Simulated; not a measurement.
**Si2WN4 (monolayer): band edges against the vacuum level**

Aim: where the band edges of Si2WN4 (monolayer) lie below the vacuum, level by level.

Program: an electronic-structure code. Level of theory: density functionals and G0W0, plane waves, PAW, Coulomb interaction cut off across the vacuum. Results are calculated unless marked as measured.

Report form: the programs' logs are mostly left out.

### Step 1. The structure

The cell holds 7 atoms: 1 W, 4 N and 2 Si. Cell: a = 2.914 Å, b = 2.914 Å, c = 37.200 Å, α = 90.0°, β = 90.0°, γ = 120.0°. It derives from N4Si2W1. Vacuum lies along c.

The structure was relaxed with PBE. The runs that relaxed it are not among those shown. Spin-orbit coupling is left out unless a step names it. The Coulomb interaction is cut off across the vacuum.

### Step 2. PBE, 9×9×1 mesh

Levels along a band path, at the cheap level, show where the edges lie and whether the meshes to come will hold them.

This step: DFT, PBE, plane waves, PAW; PAW set soft_1.

File input.yaml:

```yaml
crystal:
  lattice:
    - [2.9139583244, 0.0, 0.0]
    - [-1.4569791622, 2.5235619345, 0.0]
    - [0.0, 0.0, 37.2]
  atoms:
    - { symbol: W, position: [0.0, 0.0, 0.5] }
    - { symbol: "N", position: [0.3333333333, 0.6666666667, 0.5337160717] }
    - { symbol: "N", position: [0.3333333333, 0.6666666667, 0.4662839283] }
    - { symbol: Si, position: [0.3333333333, 0.6666666667, 0.5806952339] }
    - { symbol: Si, position: [0.3333333333, 0.6666666667, 0.4193047661] }
    - { symbol: "N", position: [0.6666666667, 0.3333333333, 0.5942480184] }
    - { symbol: "N", position: [0.6666666667, 0.3333333333, 0.4057519816] }
  periodic: [true, true, false]
kpoints:
  mp_grid: { grid: [9, 9, 1] }
  band_path:
    path:
      - [0, 0, 0]
      - [0.5, 0, 0]
      - [0.3333333333333, 0.3333333333333, 0]
      - [0, 0, 0]
    npoints: 10
hamiltonian:
  xc: pbe
  pseudopotentials: { kind: paw, paw: { folder: soft_1 } }
scf:
  occupations: { method: fermi_dirac, width: 0.02 }
  n_extra_bands: 6
output:
  eigenvalues: true
  forces: true
  stress: true
  write_density: true
  write_potential: true
  elf: true
  volumetric_format: npy
```

Launch:

```bash
> dft run input.yaml --threads 3 --pin off --max-ram 92160MiB --backend cuda --events-out ev --progress --plain --runs-dir out --devices 1 --max-vram 13GiB
```

Wall time 7.8 s (1 × NVIDIA H100 80GB HBM3 (shared by 6 runs) with 3 threads of AMD EPYC 7R13 (Zen 3), shared host); peak memory 0.99 GiB; 4.8 s of CPU time.

Numbers from this step:

* filled bands: 21
* gap: 2.049 eV
* valence top at: Γ
* conduction bottom at: K
* least direct gap: 2.352 eV
* cell height: 37.2 Å
* thickness between outer atoms: 7.012 Å
* ionisation potential (top face): 5.113 eV
* electron affinity (top face): 3.065 eV

The gap is indirect, with the least direct gap 0.30 eV higher.

Table of planar mean of the electrostatic potential energy by height above the sheet's middle:

```csv
height above the sheet's middle (Å),planar mean of the electrostatic potential energy (eV)
-7.0,-2.4e-4
-6.5,-0.00272
-6.0,-0.0121
-5.5,-0.0557
-5.0,-0.291
-4.5,-1.49
-4.0,-8.37
-3.5,-22.0
-3.0,-20.1
-2.5,-13.8
-2.0,-5.66
-1.5,-10.3
-1.0,-13.9
-0.5,-19.0
0.0,-23.6
0.5,-19.0
1.0,-13.9
1.5,-10.3
2.0,-5.66
2.5,-13.8
3.0,-20.1
3.5,-22.0
4.0,-8.37
4.5,-1.49
5.0,-0.291
5.5,-0.0557
6.0,-0.0121
6.5,-0.00272
7.0,-2.4e-4
```

### Step 3. HSE06, 9×9×1 mesh

The screened hybrid is the usual rung above semilocal functionals: a quarter of exact exchange, cut off beyond a few ångström.

This step: DFT, HSE06, plane waves, PAW; PAW set soft_1.

Edit input.yaml of step 2 so:

```diff
@@ -17,21 +17,12 @@
   band_path:
-    path:
-      - [0, 0, 0]
-      - [0.5, 0, 0]
-      - [0.3333333333333, 0.3333333333333, 0]
-      - [0, 0, 0]
-    npoints: 10
+    path: [[0.0, 0.0, 0.0], [0.5, 0.0, 0.0], [0.3333333333, 0.3333333333, 0.0]]
+    npoints: 1
 hamiltonian:
-  xc: pbe
+  xc: hse06
   pseudopotentials: { kind: paw, paw: { folder: soft_1 } }
 scf:
-  occupations: { method: fermi_dirac, width: 0.02 }
+  occupations: { method: fixed }
   n_extra_bands: 6
+  convergence: { dr2_threshold: 1.0e-10 }
 output:
   eigenvalues: true
-  forces: true
-  stress: true
-  write_density: true
-  write_potential: true
-  elf: true
-  volumetric_format: npy
```

The job ended after 27 s (1 × NVIDIA H100 80GB HBM3 (shared by 6 runs) with 3 threads; peak memory 1.8 GiB; 36 s of CPU time).

Numbers from this step:

```
gap                             : 2.608 eV
valence top at                  : Γ
conduction bottom at            : K
least direct gap                : 2.909 eV
cell height                     : 37.2 Å
thickness between outer atoms   : 7.012 Å
ionisation potential (top face) : 5.603 eV
electron affinity (top face)    : 2.994 eV
exact-exchange fraction         : 0.25
```

The gap stands +0.56 eV against PBE.

### Step 4. PBE0, 9×9×1 mesh

PBE0 differs from HSE06 by long-range exchange, so the pair shows what that tail is worth.

This step: DFT, PBE0, plane waves, PAW; PAW set soft_1.

Edit input.yaml of step 3 so:

```diff
@@ -20,3 +20,3 @@
 hamiltonian:
-  xc: hse06
+  xc: pbe0
   pseudopotentials: { kind: paw, paw: { folder: soft_1 } }
@@ -25,4 +25,7 @@
   n_extra_bands: 6
-  convergence: { dr2_threshold: 1.0e-10 }
 output:
   eigenvalues: true
+  write_density: true
+  write_potential: true
+  elf: true
+  volumetric_format: npy
```

The job ended after 26 s (1 × NVIDIA H100 80GB HBM3 (shared by 6 runs) with 3 threads; peak memory 1.8 GiB; 39 s of CPU time).

This step gave:

```
gap                             : 3.277 eV
valence top at                  : Γ
conduction bottom at            : K
least direct gap                : 3.564 eV
ionisation potential (top face) : 5.958 eV
electron affinity (top face)    : 2.680 eV
```

The gap stands +1.23 eV against PBE.

### Step 5. G0W0@PBE, 87 bands, 9×9×1 mesh

Now the one-shot GW correction: screening in the RPA, then the self-energy of the levels asked for. This step takes PAW set soft_1 files.

This step: G0W0 on PBE, plane waves, PAW; PAW set soft_1.

Edit input.yaml of step 4 so:

```diff
@@ -16,7 +16,4 @@
   mp_grid: { grid: [9, 9, 1] }
-  band_path:
-    path: [[0.0, 0.0, 0.0], [0.5, 0.0, 0.0], [0.3333333333, 0.3333333333, 0.0]]
-    npoints: 1
 hamiltonian:
-  xc: pbe0
+  xc: pbe
   pseudopotentials: { kind: paw, paw: { folder: soft_1 } }
@@ -24,8 +21,7 @@
   occupations: { method: fixed }
-  n_extra_bands: 6
-output:
-  eigenvalues: true
-  write_density: true
-  write_potential: true
-  elf: true
-  volumetric_format: npy
+gw:
+  n_empty_bands: 66
+  ecut_chi: 22.5
+  qp_bands: [v2, c2]
+  qp_kpoints: band_edges
+  screening: { model: contour_deformation }
```

Elapsed: 12 s, on 1 × NVIDIA H100 80GB HBM3 (shared by 6 runs) with 3 threads; peak memory 1.2 GiB.

This step gave:

| Quantity | Value |
| --- | --- |
| bands summed | 87 |
| plane waves in the screening matrix | 29 |
| G0W0 gap on the mesh | 3.055 eV |
| k of the valence top | 0, 0, 0 |
| k of the conduction bottom | 0.3333, 0.3333, 0 |
| starting gap on the mesh | 2.049 eV |
| least direct G0W0 gap on the computed points | 3.284 eV |

The gap on the mesh goes from 2.05 eV to 3.06 eV, a correction of +1.01 eV. Between the two edge states, bare exchange in place of the xc potential would open the gap by 5.13 eV, and correlation takes back 4.13 eV.

### Step 6. G0W0@PBE, 208 bands, 9×9×1 mesh

Bands and screening cutoff are moved together, since each hides the error of the other.

Edit input.yaml of step 5 so:

```diff
@@ -22,4 +22,4 @@
 gw:
-  n_empty_bands: 66
-  ecut_chi: 22.5
+  n_empty_bands: 187
+  ecut_chi: 45.0
   qp_bands: [v2, c2]
```

Run time: 27 s. Hardware: 1 × NVIDIA H100 80GB HBM3 (shared by 6 runs) with 3 threads; peak memory 1.4 GiB.

Numbers from this step:

```
bands summed                                 : 208
plane waves in the screening matrix          : 215
G0W0 gap on the mesh                         : 2.977 eV
k of the valence top                         : 0, 0, 0
k of the conduction bottom                   : 0.3333, 0.3333, 0
starting gap on the mesh                     : 2.049 eV
least direct G0W0 gap on the computed points : 3.223 eV
```

Against the run with 9×9×1 mesh, 66 empty bands, screening to 22.5 eV, PAW set soft_1 files, the gap moves by −0.08 eV.

### Step 7. G0W0@PBE, 424 bands, 9×9×1 mesh

Edit input.yaml of step 6 so:

```diff
@@ -21,5 +21,6 @@
   occupations: { method: fixed }
+  convergence: { dr2_threshold: 1.0e-10 }
 gw:
-  n_empty_bands: 187
-  ecut_chi: 45.0
+  n_empty_bands: 403
+  ecut_chi: 75.0
   qp_bands: [v2, c2]
```

The job ended after 44 s (1 × NVIDIA H100 80GB HBM3 (shared by 6 runs) with 3 threads; peak memory 1.9 GiB; 76 s of CPU time).

This step gave:

- bands summed: 424
- plane waves in the screening matrix: 389
- G0W0 gap on the mesh: 2.944 eV
- k of the valence top: 0, 0, 0
- k of the conduction bottom: 0.3333, 0.3333, 0
- starting gap on the mesh: 2.049 eV
- least direct G0W0 gap on the computed points: 3.222 eV

Against the run with 9×9×1 mesh, 187 empty bands, screening to 45 eV, PAW set soft_1 files, the gap moves by −0.03 eV.

### Step 8. G0W0@PBE, 762 bands, 9×9×1 mesh

Edit input.yaml of step 7 so:

```diff
@@ -21,6 +21,5 @@
   occupations: { method: fixed }
-  convergence: { dr2_threshold: 1.0e-10 }
 gw:
-  n_empty_bands: 403
-  ecut_chi: 75.0
+  n_empty_bands: 741
+  ecut_chi: 112.5
   qp_bands: [v2, c2]
```

The job ended after 2.3 min (1 × NVIDIA H100 80GB HBM3 (shared by 6 runs) with 3 threads; peak memory 3.3 GiB; 4.3 min of CPU time).

This step gave:

* bands summed: 762
* plane waves in the screening matrix: 791
* G0W0 gap on the mesh: 2.960 eV
* k of the valence top: 0, 0, 0
* k of the conduction bottom: 0.3333, 0.3333, 0
* starting gap on the mesh: 2.049 eV
* least direct G0W0 gap on the computed points: 3.252 eV

Against the run with 9×9×1 mesh, 403 empty bands, screening to 75 eV, PAW set soft_1 files, the gap moves by +0.016 eV.

### Step 9. Edges on one scale

Energies in eV below the vacuum level of the top face. Times are wall times on 1 × NVIDIA H100 80GB HBM3 (shared by 6 runs) with 3 threads of AMD EPYC 7R13 (Zen 3), shared host, good to a factor of about two.

```csv
level,mesh,ionisation potential,electron affinity,difference,time
PBE,9×9×1,5.11,3.06,2.05,7.8 s
HSE06,9×9×1,5.60,2.99,2.61,27 s
PBE0,9×9×1,5.96,2.68,3.28,26 s
"G0W0@PBE, 87 bands",9×9×1,4.63,1.57,3.06,12 s
"G0W0@PBE, 208 bands",9×9×1,4.96,1.98,2.98,27 s
"G0W0@PBE, 424 bands",9×9×1,5.23,2.28,2.94,44 s
"G0W0@PBE, 762 bands",9×9×1,5.44,2.48,2.96,2.3 min
```

### Step 10. Summary of results

```json
{
 "PBE": "IP 5.11 eV, EA 3.06 eV",
 "HSE06": "IP 5.60 eV, EA 2.99 eV",
 "PBE0": "IP 5.96 eV, EA 2.68 eV",
 "G0W0@PBE, 762 bands (short of the band limit)": "IP 5.44 eV, EA 2.48 eV",
 "estimated G0W0 limit": "IP 5.71 eV, EA 2.73 eV",
 "known limits": "not at the basis limit; coarse mesh for a sheet; no spin-orbit coupling"
}
```

What this shows: From 87 to 762 bands the ionisation potential grows by +0.82 eV while the gap changes by −0.09 eV. A line in one over the bands estimates limits of 5.71 eV and 2.73 eV; the pair below gives 5.49 eV for the first, so the estimate is still climbing and is likely low. Against PBE, G0W0 at that limit moves the valence edge by −0.60 eV and the conduction edge by +0.34 eV. Absolute G0W0 levels, the valence edge above all, usually converge more slowly with bands than the gap, and all values hold for this one mesh. The mesh in the plane is coarse for a sheet; gap and any exciton binding can still move on denser ones. The many-body steps are scalar-relativistic: spin-orbit coupling is not in them.

[Paths, hosts, dates, memory and timing lines, banners, echoed tables and standing remarks are left out of the program output.]

[Logs are printed without paths, hosts, clocks, repeated set-up lines and the standing remarks that a program may print on its own settings, such as how far it seeks lower states.]

[Runs of the session that timed out or met a known fault of the program may be left out.]

[Cells called generated may have been cut or substituted from an entry of the Crystallography Open Database or the Materials Project.]

[Hosts, paths, dates, database ids (printed as entryN), source tags and the programs' standing remarks are cut or masked in the printed files.]
